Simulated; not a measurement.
# Se on Al(111), fcc start, 2x2 cell: work function, bands and core levels, part 2 of 3

Aim: how the adsorbate changes the work function, the valence spectrum and the core levels in Se on Al(111), fcc start, 2x2 cell.

DFT, PBE, plane-wave PAW, default files, scalar-relativistic.

So far, work function, upper face (eV): step 2 (the clean face) 4.02; step 3 (relaxation) 4.42.

### Step 4. Layer-resolved bands, DOS and potential (continued)

Peaks of A(k,E) at the labelled points: for each region the eleven nearest the zero at most, each over 6 % of that point's highest, less those above the energy where the solved bands run out; weight and spread sum the levels within three half widths or 0.3 eV, so near peaks share levels. Peaks of the spectral function, the first 40 of 127 rows:

| point | weight on | E (eV) | A (1/eV) | weight near the peak | rms spread of levels (eV) |
| --- | --- | --- | --- | --- | --- |
| K | total | -2.82 | 4.444 | 2.072 | 0.13 |
| K | total | -2.46 | 2.359 | 0.503 | 0 |
| K | total | -1.96 | 5.297 | 2.223 | 0.069 |
| K | total | -0.96 | 4.4 | 1.369 | 0.022 |
| K | total | -0.5 | 2.64 | 0.746 | 0 |
| K | total | 0.54 | 3.546 | 1.088 | 0.003 |
| K | total | 1.44 | 1.808 | 0.499 | 0.019 |
| K | total | 1.84 | 2.702 | 0.727 | 0 |
| K | total | 2.22 | 3.115 | 1.16 | 0.065 |
| K | total | 2.58 | 1.039 | 0.74 | 0.133 |
| K | total | 3.02 | 1.866 | 0.581 | 0.042 |
| K | top | -3.18 | 1.993 | 0.736 | 0.055 |
| K | top | -2.8 | 0.872 | 0.406 | 0.138 |
| K | top | -2.46 | 0.677 | 0.152 | 0 |
| K | top | -2.04 | 1.373 | 0.56 | 0.075 |
| K | top | -0.96 | 1.811 | 0.59 | 0.027 |
| K | top | -0.5 | 0.532 | 0.134 | 0 |
| K | top | 0.54 | 1.069 | 0.328 | 0.004 |
| K | top | 1.44 | 0.642 | 0.186 | 0.018 |
| K | top | 1.84 | 0.598 | 0.15 | 0 |
| K | top | 2.22 | 0.889 | 0.331 | 0.068 |
| K | top | 3.04 | 0.486 | 0.148 | 0.039 |
| K | middle | -3.12 | 3.073 | 1.417 | 0.123 |
| K | middle | -2.84 | 1.567 | 0.909 | 0.126 |
| K | middle | -2.48 | 0.429 | 0.057 | 0 |
| K | middle | -1.9 | 1.417 | 0.57 | 0.067 |
| K | middle | -0.96 | 1.301 | 0.4 | 0.019 |
| K | middle | -0.5 | 0.679 | 0.188 | 0 |
| K | middle | 0.54 | 1.027 | 0.316 | 0.003 |
| K | middle | 1.44 | 0.435 | 0.114 | 0.018 |
| K | middle | 1.84 | 0.859 | 0.241 | 0 |
| K | middle | 2.28 | 0.833 | 0.295 | 0.061 |
| K | middle | 3.02 | 0.32 | 0.093 | 0.039 |
| K | bottom | -3.14 | 1.487 | 0.49 | 0.05 |
| K | bottom | -2.82 | 2.025 | 0.755 | 0.111 |
| K | bottom | -2.46 | 1.255 | 0.295 | 0 |
| K | bottom | -1.96 | 2.742 | 1.091 | 0.062 |
| K | bottom | -0.96 | 1.287 | 0.378 | 0.017 |
| K | bottom | -0.48 | 1.43 | 0.423 | 0 |
| K | bottom | 0.52 | 1.45 | 0.444 | 0.002 |

The DOS has structure finer than the step of the table below, so its rows give means over 1 eV, whole bins alone (the curve runs from -15.5 to 3.52 eV). Peaks (eV: height): total -3.1: 8.47, -2.0: 8.48, 0.9: 9.05, 2.4: 10.0; Al 3p -2.0: 6.01, 0.4: 5.25, 0.9: 5.39, 2.4: 5.99; Al 3s 0.4: 2.26, 0.9: 2.71, 2.0: 2.38, 2.4: 2.64; Se 4p -3.6: 1.31, -3.2: 1.58, -2.2: 0.952, -1.3: 0.526; Se 4s -13.5: 5.18.

The DOS by E, zero at the Fermi level; means over each step; values in states/eV/cell:

| E (eV) | total | Al 3p | Al 3s | Se 4p | Se 4s |
| --- | --- | --- | --- | --- | --- |
| -14 | 0.990 | 0.183 | 0.0676 | 0.00834 | 0.730 |
| -13 | 1.01 | 0.190 | 0.0650 | 0.00835 | 0.744 |
| -12 | 0 | 0 | 0 | 0 | 0 |
| -11 | 0.364 | 0.104 | 0.256 | 4.8e-4 | 0.00266 |
| -10 | 1.47 | 0.725 | 0.728 | 0.00374 | 0.0119 |
| -9 | 2.52 | 1.48 | 0.993 | 0.0143 | 0.0243 |
| -8 | 3.31 | 2.03 | 1.20 | 0.0391 | 0.0349 |
| -7 | 3.79 | 2.38 | 1.27 | 0.0853 | 0.0406 |
| -6 | 4.52 | 2.67 | 1.55 | 0.216 | 0.0505 |
| -5 | 5.87 | 3.24 | 1.89 | 0.620 | 0.0644 |
| -4 | 6.32 | 3.61 | 1.51 | 1.09 | 0.0292 |
| -3 | 7.06 | 4.36 | 1.49 | 1.10 | 0.0142 |
| -2 | 6.60 | 4.43 | 1.36 | 0.684 | 0.00463 |
| -1 | 6.62 | 4.21 | 1.77 | 0.431 | 0.00491 |
| 0 | 7.05 | 4.45 | 1.99 | 0.249 | 0.0124 |
| 1 | 7.73 | 4.77 | 2.14 | 0.249 | 0.0181 |
| 2 | 8.00 | 4.76 | 2.18 | 0.244 | 0.0225 |
| 3 | 9.24 | 5.57 | 2.11 | 0.224 | 0.0380 |

Simulated valence spectra by photon energy, shown to 13 eV, since a deeper line would dwarf them at some energies; the 100 % can be that line's tail at the edge; this run's widths, added to any smearing of the DOS itself: Gaussian 0.1 eV, Lorentzian 0.05 eV plus 0.05 an eV of depth. Table of intensity by binding energy, zero at the Fermi level; values in % of the maximum within 13 eV:

| binding energy (eV) | 21.2 eV | 60 eV | 900 eV | 1486.7 eV | 9251.7 eV |
| --- | --- | --- | --- | --- | --- |
| -1.0 | 0.871 | 1.45 | 1.25 | 1.24 | 1.39 |
| -0.5 | 1.39 | 2.48 | 2.08 | 2.05 | 2.22 |
| 0.0 | 16.0 | 41.1 | 31.3 | 30.2 | 31.5 |
| 0.5 | 38.3 | 77.5 | 62.4 | 60.7 | 62.1 |
| 1.0 | 42.0 | 79.0 | 62.3 | 60.4 | 60.4 |
| 1.5 | 37.1 | 63.7 | 52.4 | 51.2 | 51.6 |
| 2.0 | 66.9 | 95.3 | 77.1 | 74.8 | 71.6 |
| 2.5 | 67.6 | 83.3 | 74.6 | 73.5 | 72.0 |
| 3.0 | 93.0 | 98.3 | 95.5 | 95.2 | 94.6 |
| 3.5 | 88.0 | 83.3 | 87.0 | 87.4 | 88.5 |
| 4.0 | 82.7 | 86.9 | 86.9 | 87.2 | 89.7 |
| 4.5 | 64.8 | 79.2 | 76.4 | 76.7 | 82.4 |
| 5.0 | 51.8 | 75.5 | 70.9 | 71.3 | 80.5 |
| 5.5 | 37.5 | 70.1 | 62.4 | 62.4 | 72.9 |
| 6.0 | 23.7 | 54.9 | 44.9 | 44.4 | 51.5 |
| 6.5 | 17.4 | 48.4 | 37.6 | 36.9 | 43.3 |
| 7.0 | 14.7 | 47.0 | 36.0 | 35.3 | 42.0 |
| 7.5 | 12.4 | 44.2 | 33.9 | 33.3 | 40.0 |
| 8.0 | 9.82 | 37.9 | 29.2 | 28.7 | 35.0 |
| 8.5 | 7.36 | 30.6 | 23.3 | 22.8 | 27.5 |
| 9.0 | 6.54 | 28.5 | 22.5 | 22.2 | 27.5 |
| 9.5 | 5.44 | 24.3 | 20.3 | 20.3 | 26.0 |
| 10.0 | 3.70 | 16.6 | 14.8 | 14.9 | 19.6 |
| 10.5 | 2.78 | 12.6 | 12.4 | 12.7 | 17.7 |
| 11.0 | 1.35 | 6.49 | 6.79 | 7.19 | 11.8 |
| 11.5 | - | 4.16 | 4.69 | 5.21 | 11.0 |
| 12.0 | - | 4.66 | 5.80 | 6.70 | 16.3 |
| 12.5 | - | 7.94 | 10.6 | 12.5 | 32.8 |

Maxima picked by a test of local sharpness, so broad peaks and shoulders can be missing; peaks within 0.45 eV of a curve's cut are left out. Valence peaks, by row:

| photon energy (eV) | binding energy (eV) | height (% of the maximum within 13 eV) | main shell | its share (%) |
| --- | --- | --- | --- | --- |
| 21.2 | 3.6 | 89.69 | Se 4p | 88.35 |
| 21.2 | 3.15 | 100 | Se 4p | 87.75 |
| 21.2 | 2.2 | 72.87 | Se 4p | 82.88 |
| 21.2 | 1.2 | 47.35 | Se 4p | 73.46 |
| 21.2 | 0.7 | 42.22 | Se 4p | 69.62 |
| 60 | 13.5 | 52.96 | Se 4s | 80.51 |
| 60 | 4.75 | 80.67 | Al 3p | 48.26 |
| 60 | 3.9 | 87.94 | Al 3p | 49.35 |
| 60 | 3.1 | 100 | Al 3p | 50.76 |
| 60 | 2.05 | 96.35 | Al 3p | 61.02 |
| 60 | 1.15 | 83.04 | Al 3p | 61.47 |
| 60 | 0.7 | 80.11 | Al 3p | 59.68 |
| 60 | 0.25 | 77.49 | Al 3p | 60.62 |
| 900 | 13.5 | 74.21 | Se 4s | 93.78 |
| 900 | 3.65 | 89.38 | Se 4p | 58.83 |
| 900 | 3.1 | 100 | Se 4p | 57.95 |
| 900 | 2.15 | 79.66 | Se 4p | 49.83 |
| 900 | 1.15 | 65.72 | Al 3s | 41.83 |
| 900 | 0.65 | 64.56 | Al 3s | 46.78 |
| 1487 | 13.5 | 88.86 | Se 4s | 95.28 |
| 1487 | 3.65 | 89.89 | Se 4p | 61.65 |
| 1487 | 3.1 | 100 | Se 4p | 61.07 |
| 1487 | 2.15 | 77.86 | Se 4p | 53.72 |
| 1487 | 1.15 | 63.79 | Al 3s | 45.47 |
| 1487 | 0.65 | 62.87 | Al 3s | 50.63 |
| 9252 | 13.5 | 241.5 | Se 4s | 98.42 |
| 9252 | 7.65 | 40.51 | Al 3s | 67.49 |
| 9252 | 4.75 | 82.86 | Al 3s | 45.57 |
| 9252 | 3.7 | 91.34 | Se 4p | 58.28 |
| 9252 | 3.15 | 100 | Se 4p | 59.96 |
| 9252 | 2.2 | 75.13 | Se 4p | 54.93 |
| 9252 | 1.15 | 63.51 | Al 3s | 57.41 |
| 9252 | 0.65 | 63.86 | Al 3s | 62.47 |

The planar mean, electrostatic potential oscillates, so the rows of the table below give means over windows of 1 Å about each position, cut where the curve ends. Its maxima inside the range that stand out by 2 % of the span (Å: eV): 8.7: -0.520, 11.0: -0.749, 13.2: -0.641. Its minima: 7.5: -7.29, 9.9: -7.44, 12.1: -7.43, 14.4: -7.44.

From the Fermi level. Table of planar mean, electrostatic potential by z; means over each step:

z (Å), planar mean, electrostatic potential (eV) and a bar from the least value:
```
        0       4.22 #############################
        1       4.10 #############################
        2       4.05 #############################
        3       4.05 #############################
        4       4.04 #############################
        5       3.91 #############################
        6       2.46 #########################
        7      -5.02 #####
        8      -5.25 ####
        9      -3.13 ##########
       10      -6.83 
       11      -2.24 ############
       12      -6.91 
       13      -2.98 ##########
       14      -5.50 ####
       15      -5.22 ####
       16       0.14 ###################
       17       2.30 ########################
       18       4.25 ##############################
       19       4.42 ##############################
       20       4.43 ##############################
       21       4.43 ##############################
       22       4.43 ##############################
       23       4.36 ##############################
```

Shapes are the site's partial DOS without matrix elements, which overweights lines from ligand s bands. Intensity against emission energy less the core level's binding energy, zero at the Fermi level; read off at these points; 7 of 10 lines; values in % of the unpolarised maximum:

| emission energy less the core level's binding energy (eV) | Se K-beta valence | Se K-beta valence, E along x | Se K-beta valence, E along y | Se K-beta valence, E along z | Se L3-N1 | Al K-beta | Al K-beta, E along x |
| --- | --- | --- | --- | --- | --- | --- | --- |
| -15.00 | 2.34 | 1.99 | 1.99 | 3.03 | 25.2 | 1.47 | 1.43 |
| -14.50 | 2.64 | 2.18 | 2.18 | 3.56 | 43.7 | 2.19 | 2.08 |
| -14.00 | 2.99 | 2.40 | 2.40 | 4.15 | 76.2 | 3.94 | 3.63 |
| -13.50 | 3.31 | 2.66 | 2.66 | 4.62 | 99.7 | 5.93 | 5.42 |
| -13.00 | 3.60 | 2.96 | 2.96 | 4.86 | 76.8 | 4.47 | 4.18 |
| -12.50 | 3.89 | 3.32 | 3.32 | 5.01 | 44.2 | 3.26 | 3.18 |
| -12.00 | 4.27 | 3.76 | 3.76 | 5.29 | 25.7 | 3.29 | 3.28 |
| -11.50 | 4.79 | 4.28 | 4.28 | 5.81 | 16.5 | 4.21 | 4.22 |
| -11.00 | 5.50 | 4.94 | 4.94 | 6.59 | 11.7 | 6.67 | 6.64 |
| -10.50 | 6.42 | 5.77 | 5.77 | 7.70 | 9.27 | 11.5 | 11.7 |
| -10.00 | 7.62 | 6.83 | 6.83 | 9.20 | 8.08 | 17.5 | 18.1 |
| -9.50 | 9.19 | 8.19 | 8.19 | 11.2 | 7.65 | 24.9 | 25.1 |
| -9.00 | 11.2 | 9.96 | 9.96 | 13.7 | 7.37 | 31.0 | 32.2 |
| -8.50 | 13.9 | 12.3 | 12.3 | 17.0 | 7.31 | 35.8 | 38.2 |
| -8.00 | 17.3 | 15.3 | 15.3 | 21.4 | 7.79 | 42.5 | 44.0 |
| -7.50 | 21.9 | 19.3 | 19.3 | 26.9 | 8.22 | 48.5 | 50.2 |
| -7.00 | 27.8 | 24.7 | 24.7 | 33.9 | 8.41 | 52.0 | 55.7 |
| -6.50 | 35.6 | 32.0 | 32.0 | 42.7 | 8.64 | 54.6 | 60.3 |
| -6.00 | 45.7 | 41.9 | 41.9 | 53.5 | 9.24 | 58.5 | 65.0 |
| -5.50 | 58.1 | 54.4 | 54.4 | 65.5 | 9.95 | 64.6 | 71.4 |
| -5.00 | 71.7 | 69.2 | 69.2 | 76.7 | 9.49 | 69.4 | 76.9 |
| -4.50 | 84.7 | 84.1 | 84.1 | 85.7 | 7.91 | 73.8 | 81.9 |
| -4.00 | 94.8 | 96.3 | 96.3 | 91.8 | 6.25 | 79.7 | 85.9 |
| -3.58 | 99.4 | 102 | 102 | 93.7 | 5.13 | 84.3 | 85.5 |
| -3.50 | 99.8 | 103 | 103 | 93.6 | 4.95 | 85.4 | 85.6 |
| -3.38 | 100.0 | 103 | 103 | 93.2 | 4.67 | 87.4 | 86.3 |
| -3.28 | 99.9 | 103 | 103 | 92.6 | 4.44 | 89.7 | 87.7 |
| -3.00 | 98.1 | 102 | 102 | 89.6 | 3.77 | 95.0 | 92.3 |
| -2.50 | 90.6 | 95.4 | 95.4 | 81.1 | 2.76 | 95.6 | 93.2 |
| -2.00 | 79.8 | 84.1 | 84.1 | 71.0 | 2.19 | 99.1 | 99.0 |
| -1.50 | 67.9 | 71.1 | 71.1 | 61.3 | 1.88 | 86.0 | 84.2 |
| -1.00 | 56.3 | 58.2 | 58.2 | 52.3 | 1.73 | 90.6 | 85.3 |
| -0.50 | 45.0 | 45.7 | 45.7 | 43.1 | 1.68 | 85.5 | 78.5 |
| 0.00 | 34.1 | 34.2 | 34.2 | 33.2 | 1.40 | 51.1 | 45.2 |
| 0.50 | 25.0 | 25.0 | 25.0 | 24.4 | 0.955 | 14.0 | 12.6 |
| 1.00 | 18.4 | 18.5 | 18.5 | 17.9 | 0.725 | 6.74 | 6.33 |

Window up to 3.5 eV. Shell moments, by row:

| element | shell | occupied states an atom | centre of occupied part (eV) | rms width of occupied part (eV) | centre up to the window's top (eV) | rms width up to the window's top (eV) |
| --- | --- | --- | --- | --- | --- | --- |
| Se | 4s | 1.762 | -12.28 | 2.895 | -11.59 | 4.185 |
| Se | 4p | 4.429 | -3.432 | 1.694 | -2.596 | 2.492 |
| Al | 3s | 0.9474 | -4.821 | 3.044 | -2.624 | 4.029 |
| Al | 3p | 1.987 | -4.168 | 2.856 | -2.009 | 3.739 |

Table of broadened DOS, unweighted empty DOS by E, zero at the Fermi level; read off at these points:

E (eV), broadened DOS, unweighted empty DOS (states/eV/cell) and a bar:
```
    -0.93       0.00 
    -0.82       0.00 
    -0.62       0.01 
    -0.53       0.06 
    -0.42       0.17 #
    -0.23       1.00 ###
    -0.12       1.87 ######
    -0.03       3.03 ##########
     0.07       4.30 ##############
     0.28       6.40 #####################
     0.38       7.02 #######################
     0.47       7.36 ########################
     0.68       7.66 #########################
     0.78       7.82 #########################
     0.88       7.97 ##########################
     1.07       7.97 ##########################
     1.18       7.81 #########################
     1.27       7.62 #########################
     1.48       7.36 ########################
     1.57       7.33 ########################
     1.68       7.37 ########################
     1.88       7.67 #########################
     1.98       7.87 #########################
     2.08       8.08 ##########################
     2.17       8.33 ###########################
     2.38       8.92 #############################
     2.48       9.16 ##############################
     2.58       9.29 ##############################
     2.77       9.28 ##############################
     2.88       9.22 ##############################
```

Recipe: projected DOS times atomic cross section and asymmetry factor (unpolarised light, 45° from the beam), occupied states only, Fermi edge at 300 K, a Lorentzian width of 0.05 eV growing by 0.05 eV per eV of binding energy, and a resolution of 0.1 eV. Each atom is damped by exp[−depth/(λ cos θ)], θ = 30° from the normal, λ from the universal curve. Curves are cut 10 eV under the photon energy, above any shell that the free atom's threshold puts out of reach, or at the lower edge of the window: 11.2 eV at 21.2 eV, 15.5 eV at 60 eV, 15.5 eV at 900 eV, 15.5 eV at 1486.7 eV and 15.5 eV at 9251.7 eV. Matrix elements of the solid and inelastic losses aren't modelled, nor non-dipole terms, which matter above 3 keV.

How the area divides among the shells (%):

| shell | 21.2 eV | 60 eV | 900 eV | 1486.7 eV | 9251.7 eV |
| --- | --- | --- | --- | --- | --- |
| Se 4s | 0.0 | 8.7 | 15.5 | 18.5 | 39.0 |
| Se 4p | 75.5 | 14.3 | 30.9 | 32.0 | 23.3 |
| Al 3s | 10.5 | 27.0 | 37.4 | 38.5 | 35.7 |
| Al 3p | 13.9 | 50.0 | 16.2 | 11.0 | 2.0 |

Run time: 57 s on 4 threads of Arm Neoverse V2, shared host (SCF, states at listed k-points, fields at the nuclei and DOS, PBE, Al16Se, 17 atoms, k-mesh 12×12×1, cutoff 420 eV).

(Continued in part 3 of 3.)

[Logs are printed without paths, hosts, clocks, repeated set-up lines and the standing remarks that a program may print on its own settings, such as how far it seeks lower states.]

[Hosts, paths, dates, database ids (printed as entryN), source tags and the programs' standing remarks are cut or masked in the printed files.]

[Maps of the electrostatic potential energy from the program leave out the sawtooth potential of an applied field or a dipole correction, so their vacuum need not be flat; work functions include it.]
